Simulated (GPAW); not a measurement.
## HfGe2N4 monolayer: work function by functional and basis

How far do functional and basis move the work function of HfGe2N4 monolayer? Where a layer proves gapped, the work function hangs on where the smearing puts the Fermi level, and the band edges take its place.

Program: GPAW 26.7.0. Level of theory: GPAW, PAW setups; layer in a repeated cell with vacuum, relaxation of atoms and in-plane cell, in the first sound run; inputs show where later runs differ. Results are calculated unless marked as measured.

This is a report of a sequence of runs, with most program output left out.

## (1) Starting point

The cell holds 7 atoms: 4 N, 2 Ge and 1 Hf. Its edges and angles: a = 3.020 Å, b = 3.020 Å, c = 21.747 Å, α = 90.0°, β = 90.0°, γ = 120.0°. Vacuum lies along c.

## (2) Relaxation

Forces are removed first; all later runs use this geometry.

The input, run.py:

```python
import json
import numpy as np
from ase import Atoms
from ase.filters import FrechetCellFilter
from ase.optimize import BFGS
from gpaw import GPAW, PW

slab = Atoms(
    ['N', 'Ge', 'N', 'Hf', 'N', 'Ge', 'N'],
    positions=[
        [0.00000, 0.00000, 7.00000],
        [-0.00000, 1.74360, 7.58776],
        [-0.00000, 1.74360, 9.42776],
        [0.00000, 0.00000, 10.87348],
        [-0.00000, 1.74360, 12.31919],
        [-0.00000, 1.74360, 14.15919],
        [0.00000, 0.00000, 14.74696]],
    cell=[[3.02, 0.0, 0.0], [-1.51, 2.6154, 0.0], [0.0, 0.0, 21.747]],
    pbc=[True, True, True])

slab.calc = GPAW(mode=PW(600), xc='PBE', kpts={'size': (12, 12, 1), 'gamma': True},
                 occupations={'name': 'fermi-dirac', 'width': 0.05}, nbands='200%',
                 convergence={'density': 1e-05}, maxiter=200,
                 symmetry={'tolerance': 1e-3}, txt='slab.txt')
result = {}
# The in-plane cell is free; stress needs a cell that repeats along all three vectors
path = []
opt = BFGS(FrechetCellFilter(slab, mask=[1, 1, 0, 0, 0, 1]), maxstep=0.2)
opt.attach(lambda: path.append((slab.get_potential_energy(), slab.positions.tolist(), slab.get_forces().tolist())))
result['relaxed'] = bool(opt.run(fmax=0.02, steps=45))
result['path'] = path
result['cell'] = slab.cell.tolist()
print('in-plane lattice', slab.cell.cellpar().round(4)[[0, 1, 5]])
energy = slab.get_potential_energy()
fermi = slab.calc.get_fermi_level()
v = slab.calc.get_electrostatic_potential().mean((0, 1)) - fermi
n = slab.calc.get_pseudo_density().mean((0, 1))
L = slab.cell[2, 2]
z = np.arange(len(v)) * L / len(v)
low, high = slab.positions[:, 2].min(), slab.positions[:, 2].max()
below, above = np.interp([low - 4.8, high + 4.8], z, v)
slopes = [np.interp(x, z, np.gradient(v, z)) for x in (low - 4.8, high + 4.8)]
eps = np.array([[slab.calc.get_eigenvalues(k, s) for k in range(len(slab.calc.get_ibz_k_points()))]
                for s in range(slab.calc.get_number_of_spins())]) - fermi
top, bottom = eps[eps < 0].max(), eps[eps > 0].min()
dipole = slab.get_dipole_moment()[2]
print(f'energy {energy:.4f} eV, Fermi level {fermi:.4f} eV, dipole {dipole:.5f} e A')
print(f'potential 4.8 A off the faces, from the Fermi level: lower {below:.4f} eV, upper {above:.4f} eV')
print(f'slope of the potential there: lower {slopes[0]:.5f}, upper {slopes[1]:.5f} eV/A')
print(f'nearest levels on the mesh: {top:.4f} and {bottom:.4f} eV')
print('magnetic moment', round(slab.get_magnetic_moment(), 3))
result.update(energy=energy, fermi=fermi, dipole=dipole, below=below, above=above, slopes=slopes, edges=[top, bottom],
              z=z.tolist(), v=v.tolist(), n=n.tolist(), positions=slab.positions.tolist(),
              forces=slab.get_forces(apply_constraint=False).tolist(), moments=slab.get_magnetic_moments().tolist())
json.dump(result, open('result.json', 'w'))
```

The run is started by

```sh
OMP_NUM_THREADS=1 OPENBLAS_NUM_THREADS=1 python run.py
```

It took 26 min on 1 thread of Arm Neoverse V1, shared host; peak memory 0.55 GiB.

This step gave:

- dipole along the normal: 3.49e-4 e·Å
- levels nearest the Fermi level on the mesh: -0.8944, 0.8465 eV from the Fermi level

The electrostatic potential energy of an electron (without an applied field's), less the Fermi level, planar mean oscillates, so the rows of the table below give means over windows of 1.04 Å about each position, cut where the curve ends. Its maxima inside the range that stand out by 2 % of the span (Å: eV): 9.0: 1.24, 10.0: -7.51, 11.7: -7.51, 12.8: 1.25. Its minima: 7.7: -21.3, 9.7: -11.0, 10.9: -24.5, 12.1: -11.0, 14.1: -21.3.

Electrostatic potential energy of an electron (without an applied field's), less the Fermi level, planar mean against z; means over each step:

```
z (Å)  electrostatic potential energy of an electron (without an applied field's), less the Fermi level, planar mean (eV)
 0.52                                                                                                                6.02
 1.56                                                                                                                6.02
 2.60                                                                                                                6.01
 3.64                                                                                                                6.01
 4.68                                                                                                                5.99
 5.72                                                                                                                5.53
 6.76                                                                                                               -5.57
 7.80                                                                                                               -17.2
 8.84                                                                                                               -1.03
 9.88                                                                                                               -9.08
10.92                                                                                                               -19.7
11.96                                                                                                               -8.20
13.00                                                                                                               -1.46
14.04                                                                                                               -18.2
15.08                                                                                                               -3.47
16.12                                                                                                                5.66
17.16                                                                                                                6.00
18.20                                                                                                                6.02
19.24                                                                                                                6.02
20.28                                                                                                                6.02
21.32                                                                                                                6.02
```

The pseudo valence density, planar mean oscillates, so the rows of the table below give means over windows of 0.5 Å about each position, cut where the curve ends. Its maxima inside the range that stand out by 2 % of the span (Å: e/Å³): 7.31: 0.811, 8.18: 0.307, 9.74: 0.698, 10.79: 1.19, 12.00: 0.698, 13.57: 0.307, 14.44: 0.811. Its minima: 7.83: 0.167, 8.70: 0.205, 10.09: 0.619, 11.66: 0.619, 13.05: 0.205, 13.92: 0.167.

The pseudo valence density, planar mean by z; means over each step:

```
z (Å)  pseudo valence density, planar mean (e/Å³)
  4.0                                      8.5e-5
  4.5                                      4.1e-4
  5.0                                     0.00199
  5.5                                     0.00994
  6.0                                      0.0530
  6.5                                       0.266
  7.0                                       0.686
  7.5                                       0.551
  8.0                                       0.248
  8.5                                       0.240
  9.0                                       0.303
  9.5                                       0.602
 10.0                                       0.652
 10.5                                       0.860
 11.0                                        1.07
 11.5                                       0.679
 12.0                                       0.667
 12.5                                       0.451
 13.0                                       0.230
 13.5                                       0.271
 14.0                                       0.301
 14.5                                       0.745
 15.0                                       0.477
 15.5                                       0.123
 16.0                                      0.0235
 16.5                                     0.00449
 17.0                                      9.0e-4
 17.5                                      1.8e-4
 18.0                                      3.8e-5
```

The relaxation lowered the energy of the cell by 1.34 eV (energies extrapolated to zero smearing; the optimiser's log prints free energies). The largest force left on a free atom is 0.0053 eV/Å.

## (3) Plane waves, PBE

With the geometry fixed, the planar mean of the potential gives the vacuum level on each side.

This step: GPAW, PAW setups; slab in vacuum (GPAW 26.7.0).

The cell differs from the one that the last finished run ended in (c 21.747 → 21.451 Å).

run.py, as its differences from that of step 2:

```diff
@@ -3,4 +3,2 @@
 from ase import Atoms
-from ase.filters import FrechetCellFilter
-from ase.optimize import BFGS
 from gpaw import GPAW, PW
@@ -10,25 +8,18 @@
     positions=[
-        [0.00000, 0.00000, 7.00000],
-        [-0.00000, 1.74360, 7.58776],
-        [-0.00000, 1.74360, 9.42776],
-        [0.00000, 0.00000, 10.87348],
-        [-0.00000, 1.74360, 12.31919],
-        [-0.00000, 1.74360, 14.15919],
-        [0.00000, 0.00000, 14.74696]],
-    cell=[[3.02, 0.0, 0.0], [-1.51, 2.6154, 0.0], [0.0, 0.0, 21.747]],
-    pbc=[True, True, True])
+        [-0.00000, -0.00000, 7.00000],
+        [0.00000, 1.79821, 7.60843],
+        [0.00000, 1.79821, 9.49354],
+        [0.00000, 0.00000, 10.72575],
+        [0.00000, 1.79821, 11.95794],
+        [0.00000, 1.79821, 13.84305],
+        [-0.00000, 0.00000, 14.45149]],
+    cell=[[3.11458, -0.0, 0.0], [-1.55729, 2.69731, 0.0], [0.0, 0.0, 21.4515]],
+    pbc=[True, True, False])
 
-slab.calc = GPAW(mode=PW(600), xc='PBE', kpts={'size': (12, 12, 1), 'gamma': True},
+slab.calc = GPAW(mode=PW(500), xc='PBE', kpts={'size': (12, 12, 1), 'gamma': True},
                  occupations={'name': 'fermi-dirac', 'width': 0.05}, nbands='200%',
                  convergence={'density': 1e-05}, maxiter=200,
+                 poissonsolver={'dipolelayer': 'xy'},
                  symmetry={'tolerance': 1e-3}, txt='slab.txt')
 result = {}
-# The in-plane cell is free; stress needs a cell that repeats along all three vectors
-path = []
-opt = BFGS(FrechetCellFilter(slab, mask=[1, 1, 0, 0, 0, 1]), maxstep=0.2)
-opt.attach(lambda: path.append((slab.get_potential_energy(), slab.positions.tolist(), slab.get_forces().tolist())))
-result['relaxed'] = bool(opt.run(fmax=0.02, steps=45))
-result['path'] = path
-result['cell'] = slab.cell.tolist()
-print('in-plane lattice', slab.cell.cellpar().round(4)[[0, 1, 5]])
 energy = slab.get_potential_energy()
```

Run time: 99 s. Hardware: 1 thread; peak memory 0.26 GiB.

This step gave:

| Quantity | Value |
| --- | --- |
| dipole along the normal | 9.67e-4 e·Å |
| levels nearest the Fermi level on the mesh | -0.8760, 0.8147 eV from the Fermi level |
| upper work function | 6.009 eV |
| lower work function | 6.003 eV |
| upper ionisation energy | 6.885 eV |

The electrostatic potential energy of an electron (without an applied field's), less the Fermi level, planar mean oscillates, so the rows of the table below give means over windows of 1.05 Å about each position, cut where the curve ends. Its maxima inside the range that stand out by 2 % of the span (Å: eV): 8.8: 1.25, 9.9: -7.50, 11.6: -7.50, 12.6: 1.25. Its minima: 7.6: -21.3, 9.5: -10.8, 10.7: -24.5, 12.0: -10.8, 13.9: -21.3.

Table of electrostatic potential energy of an electron (without an applied field's), less the Fermi level, planar mean by z; means over each step:

z (Å), electrostatic potential energy of an electron (without an applied field's), less the Fermi level, planar mean (eV) and a bar from the least value:
```
     0.53        6.0 ##############################
     1.58        6.0 ##############################
     2.63        6.0 ##############################
     3.68        6.0 ##############################
     4.73        6.0 ##############################
     5.78        5.0 #############################
     6.83      -10.3 ##########
     7.88      -13.8 ######
     8.93       -1.8 ####################
     9.98      -11.5 ########
    11.03      -17.5 #
    12.08       -5.9 ###############
    13.13       -4.9 ################
    14.18      -18.3 
    15.23        1.8 #########################
    16.28        5.9 ##############################
    17.33        6.0 ##############################
    18.38        6.0 ##############################
    19.43        6.0 ##############################
    20.48        6.0 ##############################
```

The pseudo valence density, planar mean oscillates, so the rows of the table below give means over windows of 1 Å about each position, cut where the curve ends. Its maxima inside the range that stand out by 2 % of the span (Å: e/Å³): 7.1: 0.815, 8.0: 0.308, 9.6: 0.694, 10.7: 1.22, 11.9: 0.694, 13.4: 0.308, 14.4: 0.815. Its minima: 7.7: 0.169, 8.4: 0.211, 10.0: 0.616, 11.5: 0.616, 13.0: 0.211, 13.8: 0.169.

Table of pseudo valence density, planar mean by z; means over each step:

z (Å), pseudo valence density, planar mean (e/Å³) and a bar:
```
        3       0.00 
        4       0.00 
        5       0.00 
        6       0.12 ####
        7       0.63 #####################
        8       0.25 ########
        9       0.41 #############
       10       0.72 #######################
       11       0.92 ##############################
       12       0.59 ###################
       13       0.26 ########
       14       0.48 ###############
       15       0.37 ############
       16       0.02 #
       17       0.00 
       18       0.00
```

The layer is gapped, so the Fermi level lies somewhere inside the gap, set by smearing and numerics, and these work functions are no property of the material; the band edges below the vacuum level are. The potential is flat to 0.001 eV/Å where it is read, so the vacuum is wide enough.

## (4) OptPBE vdW: xc = "optPBE-vdW"

The same geometry under optPBE-vdW, to see how far the functional moves the levels against the vacuum (the van der Waals functionals take revPBE setups).

run.py, as its differences from that of step 3:

```diff
@@ -18,3 +18,3 @@
 
-slab.calc = GPAW(mode=PW(500), xc='PBE', kpts={'size': (12, 12, 1), 'gamma': True},
+slab.calc = GPAW(mode=PW(500), xc='optPBE-vdW', kpts={'size': (12, 12, 1), 'gamma': True},
                  occupations={'name': 'fermi-dirac', 'width': 0.05}, nbands='200%',
```

The job ended after 1.9 min (1 thread; peak memory 0.45 GiB).

This step gave:

- dipole along the normal: 9.63e-4 e·Å
- levels nearest the Fermi level on the mesh: -0.9038, 0.8457 eV from the Fermi level
- upper work function: 6.257 eV
- lower work function: 6.251 eV
- upper ionisation energy: 7.160 eV

The electrostatic potential energy of an electron (without an applied field's), less the Fermi level, planar mean oscillates, so the rows of the table below give means over windows of 1.05 Å about each position, cut where the curve ends. Its maxima inside the range that stand out by 2 % of the span (Å: eV): 8.8: 1.24, 9.9: -7.48, 11.6: -7.48, 12.6: 1.24. Its minima: 7.6: -21.3, 9.5: -10.8, 10.7: -24.5, 12.0: -10.8, 13.9: -21.2.

The electrostatic potential energy of an electron (without an applied field's), less the Fermi level, planar mean by z; means over each step:

z (Å), electrostatic potential energy of an electron (without an applied field's), less the Fermi level, planar mean (eV) and a bar from the least value:
```
     0.53        6.3 ##############################
     1.58        6.3 ##############################
     2.63        6.2 ##############################
     3.68        6.2 ##############################
     4.73        6.2 ##############################
     5.78        5.2 #############################
     6.83      -10.2 ##########
     7.88      -13.8 #####
     8.93       -1.8 ####################
     9.98      -11.5 ########
    11.03      -17.5 #
    12.08       -5.9 ###############
    13.13       -5.0 ################
    14.18      -18.2 
    15.23        2.0 #########################
    16.28        6.1 ##############################
    17.33        6.2 ##############################
    18.38        6.3 ##############################
    19.43        6.3 ##############################
    20.48        6.3 ##############################
```

The pseudo valence density, planar mean oscillates, so the rows of the table below give means over windows of 1 Å about each position, cut where the curve ends. Its maxima inside the range that stand out by 2 % of the span (Å: e/Å³): 7.1: 0.815, 8.0: 0.307, 9.6: 0.696, 10.7: 1.22, 11.9: 0.696, 13.4: 0.307, 14.4: 0.815. Its minima: 7.7: 0.169, 8.4: 0.209, 10.0: 0.616, 11.5: 0.616, 13.0: 0.209, 13.8: 0.169.

Table of pseudo valence density, planar mean by z; means over each step:

z (Å), pseudo valence density, planar mean (e/Å³) and a bar:
```
        3       0.00 
        4       0.00 
        5       0.00 
        6       0.12 ####
        7       0.63 #####################
        8       0.25 ########
        9       0.41 #############
       10       0.72 #######################
       11       0.92 ##############################
       12       0.59 ###################
       13       0.25 ########
       14       0.48 ################
       15       0.37 ############
       16       0.02 #
       17       0.00 
       18       0.00
```

Force by atom:

```
atom  x (eV/Å)  y (eV/Å)  z (eV/Å)   size
  N1     0.000     0.000     0.021  0.021
 Ge2     0.000     0.000    -0.080  0.080
  N3     0.000     0.000    -0.123  0.123
 Hf4     0.000     0.000     0.000  0.000
  N5     0.000     0.000     0.123  0.123
 Ge6     0.000     0.000     0.080  0.080
  N7     0.000     0.000    -0.021  0.021
```

The highest filled level lies 0.904 eV under the Fermi level, so the ionisation energy from the upper face is 6.257 + 0.904 = 7.160 eV, against 6.885 eV in the base run.

## (5) Self-consistent run: xc = "vdW-DF2"

The same geometry under vdW-DF2, to see how far the functional moves the levels against the vacuum (the van der Waals functionals take revPBE setups).

run.py, as its differences from that of step 4:

```diff
@@ -18,3 +18,3 @@
 
-slab.calc = GPAW(mode=PW(500), xc='optPBE-vdW', kpts={'size': (12, 12, 1), 'gamma': True},
+slab.calc = GPAW(mode=PW(500), xc='vdW-DF2', kpts={'size': (12, 12, 1), 'gamma': True},
                  occupations={'name': 'fermi-dirac', 'width': 0.05}, nbands='200%',
```

The job ended after 1.8 min (1 thread; peak memory 0.45 GiB).

This step gave:

```
levels nearest the Fermi level on the mesh : -0.8861, 0.8120 eV from the Fermi level
upper work function                        : 6.495 eV
lower work function                        : 6.489 eV
upper ionisation energy                    : 7.381 eV
```

The highest filled level lies 0.886 eV under the Fermi level, so the ionisation energy from the upper face is 6.495 + 0.886 = 7.381 eV, against 6.885 eV in the base run.

(Part 1 of 3 ends here.)

[Logs are printed without paths, hosts, clocks, repeated set-up lines and the standing remarks that a program may print on its own settings, such as how far it seeks lower states.]

[Hosts, paths, dates, database ids (printed as entryN), source tags and the programs' standing remarks are cut or masked in the printed files.]
